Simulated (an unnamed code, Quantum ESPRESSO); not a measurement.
# 1T-SnSTe, 1 layer in a field-effect set-up, part 2 of 7

How rigid are the bands of 1T-SnSTe, 1 layer under field-effect doping?

Quantum ESPRESSO 7.5; plane-wave DFT, PBE, GBRV ultrasoft pseudopotentials; geometry by the unnamed code with PAW datasets.

So far: Set-up; Geometry from the unnamed code.

## Step 3: Ground state: neutral sheet, no gate

The neutral sheet is the reference for densities and bands.

Level of this step: plane-wave DFT, PBE, GBRV ultrasoft pseudopotentials (Quantum ESPRESSO 7.5).

g0.in

```
&control
  prefix = 'g0'
  outdir = './out'
  pseudo_dir = './pseudo'
  calculation = 'scf'
  tprnfor = .true.
  tefield = .true.
  dipfield = .true.
/
&system
  ibrav = 0
  nat = 3
  ntyp = 3
  ecutwfc = 40
  ecutrho = 200
  occupations = 'smearing'
  smearing = 'fd'
  degauss = 0.004
  edir = 3
  emaxpos = 0.225408
  eopreg = 0.01
  eamp = 0.0
  nbnd = 19
/
&electrons
  conv_thr = 1e-07
  mixing_beta = 0.4
  electron_maxstep = 120
  mixing_mode = 'local-TF'
/
ATOMIC_SPECIES
  Te  127.6000  te_pbe_v1.uspp.F.UPF
  Sn  118.7100  sn_pbe_v1.4.uspp.F.UPF
  S   32.0600  s_pbe_v1.4.uspp.F.UPF
CELL_PARAMETERS angstrom
  3.89644079418084 0.00000000000000 0.00000000000000
  -1.94822039709042 3.37441671210262 0.00000000000000
  0.00000000000000 0.00000000000000 24.43052284750000
ATOMIC_POSITIONS crystal
  Te  0.666666666667 0.333333333333 0.433313030586
  Sn  -0.000000000000 -0.000000000000 0.510818824891
  S   0.333333333333 0.666666666667 0.569000660523
K_POINTS automatic
  12 12 1 0 0 0
```

Run with:

```console
OMP_NUM_THREADS=1 mpirun -n 4 pw.x -nk 4 -in g0.in > g0.out
```

The program printed:

```text
Program PWSCF v.7.5 starts
[citation notice left out]

     Parallel version (MPI & OpenMP), running on       4 processor cores
     Number of MPI processes:                 4
     Threads/MPI process:                     1

     MPI processes distributed on     1 nodes
[...]
Current dimensions of program PWSCF are:
     Max number of different atomic species (ntypx) = 10
     Max number of k-points (npk) =  40000
     Max angular momentum in pseudopotentials (lmaxx) =  4
     Presently no symmetry can be used with electric field

     K-points division:     npool     =       4
     Subspace diagonalization in iterative solution of the eigenvalue problem:
     a serial algorithm will be used

     G-vector sticks info
     --------------------
     sticks:   dense  smooth     PW     G-vecs:    dense   smooth      PW
     Sum         745     595    199               103671    74099   13671

     Using Slab Decomposition

     bravais-lattice index     =            0
     lattice parameter (alat)  =       7.3632  a.u.
     unit-cell volume          =    2167.6849 (a.u.)^3
     number of atoms/cell      =            3
     number of atomic types    =            3
     number of electrons       =        26.00
     number of Kohn-Sham states=           19
     kinetic-energy cutoff     =      40.0000  Ry
     charge density cutoff     =     200.0000  Ry
     scf convergence threshold =      1.0E-07
     mixing beta               =       0.4000
     number of iterations used =            8  local-TF  mixing
     Exchange-correlation=  SLA  PW   PBX  PBC
                           (   1   4   3   4   0   0   0)

     celldm(1)=   7.363206  celldm(2)=   0.000000  celldm(3)=   0.000000
     celldm(4)=   0.000000  celldm(5)=   0.000000  celldm(6)=   0.000000

     crystal axes: (cart. coord. in units of alat)
               a(1) = (   1.000000   0.000000   0.000000 )
               a(2) = (  -0.500000   0.866025   0.000000 )
               a(3) = (   0.000000   0.000000   6.269959 )

     reciprocal axes: (cart. coord. in units 2 pi/alat)
               b(1) = (  1.000000  0.577350 -0.000000 )
               b(2) = (  0.000000  1.154701  0.000000 )
               b(3) = (  0.000000 -0.000000  0.159491 )

     PseudoPot. # 1 for Te read from file:
     ./pseudo/te_pbe_v1.uspp.F.UPF
     Pseudo is Ultrasoft + core correction, Zval =  6.0
     Generated by new atomic code, or converted to UPF format
     Using radial grid of  891 points,  5 beta functions with:
                l(1) =   0
                l(2) =   0
                l(3) =   1
                l(4) =   1
                l(5) =   2
     Q(r) pseudized with  6 coefficients,  rinner =    1.800   1.800   1.800
                                                       1.800   1.800

     PseudoPot. # 2 for Sn read from file:
     ./pseudo/sn_pbe_v1.4.uspp.F.UPF
     Pseudo is Ultrasoft + core correction, Zval = 14.0
     Generated by new atomic code, or converted to UPF format
     Using radial grid of  891 points,  6 beta functions with:
                l(1) =   0
                l(2) =   0
                l(3) =   1
                l(4) =   1
                l(5) =   2
                l(6) =   2
     Q(r) pseudized with  8 coefficients,  rinner =    1.350   1.350   1.350
                                                       1.350   1.350

     PseudoPot. # 3 for S  read from file:
     ./pseudo/s_pbe_v1.4.uspp.F.UPF
     Pseudo is Ultrasoft + core correction, Zval =  6.0
     Generated by new atomic code, or converted to UPF format
     Using radial grid of  907 points,  6 beta functions with:
                l(1) =   0
                l(2) =   0
                l(3) =   1
                l(4) =   1
                l(5) =   2
                l(6) =   2
     Q(r) pseudized with  8 coefficients,  rinner =    1.300   1.300   1.300
                                                       1.300   1.300

     atomic species   valence    mass     pseudopotential
     Te                6.00   127.60000     Te( 1.00)
     Sn               14.00   118.71000     Sn( 1.00)
     S                 6.00    32.06000     S ( 1.00)

     No symmetry found

   Cartesian axes

     site n.     atom                  positions (alat units)
         1        Te     tau(   1) = (   0.5000000   0.2886751   2.7168548  )
         2        Sn     tau(   2) = (   0.0000000   0.0000000   3.2028129  )
         3        S      tau(   3) = (  -0.0000000   0.5773503   3.5676106  )

     number of k points=    74  Fermi-Dirac smearing, width (Ry)=  0.0040
                       cart. coord. in units 2pi/alat
        k(    1) = (   0.0000000   0.0000000   0.0000000), wk =   0.0138889
        k(    2) = (   0.0000000   0.0962250   0.0000000), wk =   0.0277778
        k(    3) = (   0.0000000   0.1924501   0.0000000), wk =   0.0277778
        k(    4) = (   0.0000000   0.2886751   0.0000000), wk =   0.0277778
        k(    5) = (   0.0000000   0.3849002   0.0000000), wk =   0.0277778
        k(    6) = (   0.0000000   0.4811252   0.0000000), wk =   0.0277778
        k(    7) = (   0.0000000  -0.5773503   0.0000000), wk =   0.0138889
        k(    8) = (   0.0833333   0.0481125   0.0000000), wk =   0.0277778
        k(    9) = (   0.0833333   0.1443376   0.0000000), wk =   0.0277778
        k(   10) = (   0.0833333   0.2405626   0.0000000), wk =   0.0277778
[...]
k(   74) = (  -0.5000000  -0.8660254   0.0000000), wk =   0.0138889

     Dense  grid:   103671 G-vectors     FFT dimensions: (  36,  36, 216)

     Smooth grid:    74099 G-vectors     FFT dimensions: (  30,  30, 192)

     Initial potential from superposition of free atoms

     starting charge      24.9997, renormalised to      26.0000

     negative rho (up, down):  2.632E-04 0.000E+00

     Adding external electric field

     Computed dipole along edir(3) :
        Dipole                0.2133 Ry au,          0.5421 Debye
        Dipole field          0.0012 Ry au,

        Potential amp.       -0.1130 Ry
        Total length         45.7053 bohr

     Starting wfcs are   17 randomized atomic wfcs +    2 random wfcs

     Self-consistent Calculation

     iteration #  1     ecut=    40.00 Ry     beta= 0.40
     Davidson diagonalization with overlap
     ethr =  1.00E-02,  avg # of iterations =  8.5

[...]
total energy              =    -209.86766396 Ry
     estimated scf accuracy    <       0.00484994 Ry

     iteration #  5     ecut=    40.00 Ry     beta= 0.40
[...]
negative rho (up, down):  7.154E-03 0.000E+00

[...]
Dipole               -0.1467 Ry au,         -0.3728 Debye
[...]
total energy              =    -209.86772096 Ry
     estimated scf accuracy    <       0.00152933 Ry

     iteration #  6     ecut=    40.00 Ry     beta= 0.40
[...]
negative rho (up, down):  4.637E-03 0.000E+00

[...]
Dipole               -0.1460 Ry au,         -0.3711 Debye
[...]
total energy              =    -209.86779634 Ry
     estimated scf accuracy    <       0.00055436 Ry

     iteration #  7     ecut=    40.00 Ry     beta= 0.40
[...]
c_bands:  1 eigenvalues not converged
[...]
negative rho (up, down):  3.787E-03 0.000E+00

[...]
Dipole               -0.1423 Ry au,         -0.3618 Debye
[...]
total energy              =    -209.86790567 Ry
     estimated scf accuracy    <       0.00027959 Ry

     iteration #  8     ecut=    40.00 Ry     beta= 0.40
[...]
negative rho (up, down):  1.198E-03 0.000E+00

[...]
Dipole               -0.1092 Ry au,         -0.2775 Debye
[...]
total energy              =    -209.86788727 Ry
     estimated scf accuracy    <       0.00010426 Ry

     iteration #  9     ecut=    40.00 Ry     beta= 0.40
[...]
negative rho (up, down):  1.522E-04 0.000E+00

[...]
Dipole               -0.0934 Ry au,         -0.2373 Debye
[...]
total energy              =    -209.86788198 Ry
     estimated scf accuracy    <       0.00026909 Ry

     iteration # 10     ecut=    40.00 Ry     beta= 0.40
[...]
negative rho (up, down):  4.962E-05 0.000E+00

[...]
Dipole               -0.0914 Ry au,         -0.2322 Debye
[...]
total energy              =    -209.86787125 Ry
     estimated scf accuracy    <       0.00012870 Ry

     iteration # 11     ecut=    40.00 Ry     beta= 0.40
[...]
negative rho (up, down):  4.126E-05 0.000E+00

[...]
Dipole               -0.1003 Ry au,         -0.2549 Debye
[...]
total energy              =    -209.86786073 Ry
     estimated scf accuracy    <       0.00004667 Ry

     iteration # 12     ecut=    40.00 Ry     beta= 0.40
[...]
negative rho (up, down):  4.269E-05 0.000E+00

[...]
Dipole               -0.0992 Ry au,         -0.2522 Debye
[...]
total energy              =    -209.86786532 Ry
     estimated scf accuracy    <       0.00000191 Ry

     iteration # 13     ecut=    40.00 Ry     beta= 0.40
[...]
negative rho (up, down):  4.322E-05 0.000E+00

[...]
Dipole               -0.0990 Ry au,         -0.2517 Debye
[...]
total energy              =    -209.86786613 Ry
     estimated scf accuracy    <       0.00000034 Ry

     iteration # 14     ecut=    40.00 Ry     beta= 0.40
[...]
negative rho (up, down):  4.893E-05 0.000E+00

[...]
Dipole               -0.0987 Ry au,         -0.2509 Debye
[...]
total energy              =    -209.86786619 Ry
     estimated scf accuracy    <       0.00000019 Ry

     iteration # 15     ecut=    40.00 Ry     beta= 0.40
[...]
negative rho (up, down):  7.939E-05 0.000E+00

[...]
Dipole               -0.0969 Ry au,         -0.2464 Debye
[...]
End of self-consistent calculation

          k = 0.0000 0.0000 0.0000 (  9351 PWs)   bands (ev):

   -24.0448 -24.0448 -24.0188 -24.0075 -24.0075 -15.8306 -13.8998  -8.3521
    -4.1391  -4.0921  -4.0921  -2.0047  -2.0047  -1.7799   0.7158   1.4250
     1.4250   2.3064   2.8963

          k = 0.0000 0.0962 0.0000 (  9315 PWs)   bands (ev):

   -24.0467 -24.0427 -24.0172 -24.0088 -24.0074 -15.7706 -13.8412  -8.3620
    -4.4976  -4.1911  -4.1075  -2.6306  -2.0878  -1.4208   0.9602   1.4198
     1.5784   2.4847   2.9923

          k = 0.0000 0.1925 0.0000 (  9279 PWs)   bands (ev):

   -24.0524 -24.0372 -24.0145 -24.0105 -24.0066 -15.5968 -13.6732  -8.4322
    -5.2649  -4.4407  -4.0635  -3.6149  -2.2897  -1.1124   0.7699   1.9249
     2.0078   2.8047   3.2650

          k = 0.0000 0.2887 0.0000 (  9285 PWs)   bands (ev):

   -24.0610 -24.0314 -24.0180 -24.0047 -24.0039 -15.3315 -13.4205  -8.6686
    -5.9661  -4.7431  -4.6317  -3.8173  -2.5258  -1.3970   0.8862   2.2385
     2.2636   2.9477   3.4925

          k = 0.0000 0.3849 0.0000 (  9281 PWs)   bands (ev):

   -24.0701 -24.0280 -24.0220 -23.9987 -23.9979 -15.0224 -13.1311  -9.1051
    -6.5239  -5.1165  -5.0121  -3.7185  -2.7316  -1.9219   1.0171   2.0656
     2.3913   2.8114   3.7528

          k = 0.0000 0.4811 0.0000 (  9245 PWs)   bands (ev):

   -24.0770 -24.0268 -24.0248 -23.9936 -23.9927 -14.7558 -12.8846  -9.5500
    -6.9567  -5.2045  -5.1927  -3.6834  -2.8685  -2.3310   1.0154   1.8890
     2.4256   2.4939   4.3859

[...]
the Fermi energy is    -2.2262 ev

!    total energy              =    -209.86786619 Ry
     estimated scf accuracy    <       0.00000008 Ry
     smearing contrib. (-TS)   =      -0.00081902 Ry
     internal energy E=F+TS    =    -209.86704718 Ry

     The total energy is F=E-TS. E is the sum of the following terms:
     one-electron contribution =   -1006.23117899 Ry
     hartree contribution      =     508.95027923 Ry
     xc contribution           =     -65.85546544 Ry
     ewald contribution        =     353.26926356 Ry
     electric field correction =       0.00005446 Ry

     convergence has been achieved in  15 iterations

     negative rho (up, down):  7.939E-05 0.000E+00

     Forces acting on atoms (cartesian axes, Ry/au):

     atom    1 type  1   force =     0.00000045    0.00000006   -0.00022747
     atom    2 type  2   force =    -0.00000101    0.00000011    0.00040532
     atom    3 type  3   force =     0.00000056   -0.00000017   -0.00017785

     Total force =     0.000498     Total SCF correction =     0.000649
     SCF correction compared to forces is large: reduce conv_thr to get better values

[...]
=------------------------------------------------------------------------------=
   JOB DONE.
=------------------------------------------------------------------------------=
[key lines of the parts left out:]
Dipole field         -0.0006 Ry au,
```

Numbers from this step:

```
free energy                          : -2855.3978 eV
energy at zero smearing              : -2855.3922 eV
Fermi energy                         : -2.226 eV
dipole along the normal              : -0.05130 e·Å
valence top, on the run's zero       : -2.005 eV
conduction bottom, on the run's zero : -2.475 eV
```

By band count these two levels touch or overlap: there is no gap, and they are no band edges.

The run needed 15 iterations to bring the estimated error under 1e-07 Ry.

## Step 4: Density by pp.x

plot_num = 0 writes the valence density.

g0.rho.in

```
&inputpp
  prefix = 'g0'
  outdir = './out'
  filplot = 'g0.rho.dat'
  plot_num = 0
/
```

Run with:

```console
OMP_NUM_THREADS=1 mpirun -n 4 pp.x -in g0.rho.in > g0.rho.out
```

The program printed:

```text
[banner, memory and clock lines left out]
Program POST-PROC v.7.5 starts

          URL

     ./out/g0.save/

     IMPORTANT: XC functional enforced from input :
     Exchange-correlation= PBE
                           (   1   4   3   4   0   0   0)
     Any further DFT definition will be discarded
     Please, verify this is what you really want

     negative rho (up, down):  7.939E-05 0.000E+00

     Adding external electric field

     Computed dipole along edir(3) :
        Dipole               -0.0969 Ry au,         -0.2464 Debye
        Dipole field         -0.0006 Ry au,

        Potential amp.        0.0514 Ry
        Total length         45.7053 bohr

     Calling punch_plot, plot_num =   0
     Writing data to file  g0.rho.dat
     Message from routine chdens:
     namelist plot not found or invalid, exiting
```

Numbers from this step:

```
electrons by integration : 26.00 e
```

Mean over planes. The valence density, planar mean by z:

z (Å), valence density, planar mean (e/Å³) and a bar:
```
      6.5      0.000 
      7.0      0.000 
      7.5      0.000 
      8.0      0.002 
      8.5      0.007 
      9.0      0.028 #
      9.5      0.096 ###
     10.0      0.189 ######
     10.5      0.212 #######
     11.0      0.236 #######
     11.5      0.250 ########
     12.0      0.504 ################
     12.5      0.958 ##############################
     13.0      0.507 ################
     13.5      0.346 ###########
     14.0      0.300 #########
     14.5      0.210 #######
     15.0      0.063 ##
     15.5      0.013 
     16.0      0.003 
     16.5      0.001 
     17.0      0.000 
     17.5      0.000
```

Valence density in the ca plane at fractional y = 0.333, with atoms of Te within 0.2 Å of it. It is the smooth field of the valence electrons, not physical close to the nuclei.

Values in e/Å³, 6 rows by 16 columns, each cell a mean:
```
0.00 0.00 0.00 0.01 0.18 0.43 0.34 0.13 0.10 0.05 0.01 0.00 0.00 0.00 0.00 0.00
0.00 0.00 0.00 0.02 0.32 0.24 0.37 0.10 0.03 0.02 0.00 0.00 0.00 0.00 0.00 0.00
0.00 0.00 0.00 0.02 0.30 0.31 0.39 0.10 0.04 0.02 0.00 0.00 0.00 0.00 0.00 0.00
0.00 0.00 0.00 0.01 0.12 0.36 0.28 0.16 0.15 0.08 0.01 0.00 0.00 0.00 0.00 0.00
0.00 0.00 0.00 0.00 0.03 0.10 0.15 0.28 0.35 0.18 0.02 0.00 0.00 0.00 0.00 0.00
0.00 0.00 0.00 0.01 0.05 0.15 0.18 0.25 0.29 0.15 0.02 0.00 0.00 0.00 0.00 0.00
```
Columns run along c (16.0 Å, from fractional 0.21 to 0.87 of the cell), rows up along a (3.9 Å). Atoms in or near the plane, at fractional coordinates: Te at (0.43, 0.67).

## Step 5: Electrostatic potential

The neutral sheet's potential is written as the reference.

g0.pot.in

```
&inputpp
  prefix = 'g0'
  outdir = './out'
  filplot = 'g0.pot.dat'
  plot_num = 11
/
```

Run with:

```console
OMP_NUM_THREADS=1 mpirun -n 4 pp.x -in g0.pot.in > g0.pot.out
```

(Continued in part 3 of 7.)

[Logs are printed without paths, hosts, clocks, repeated set-up lines and the standing remarks that a program may print on its own settings, such as how far it seeks lower states.]

[Hosts, paths, dates, database ids (printed as entryN), source tags and the programs' standing remarks are cut or masked in the printed files.]

[Maps of the electrostatic potential energy from the unnamed code leave out the sawtooth potential of an applied field or a dipole correction, so their vacuum need not be flat; planar profiles and work functions include it.]
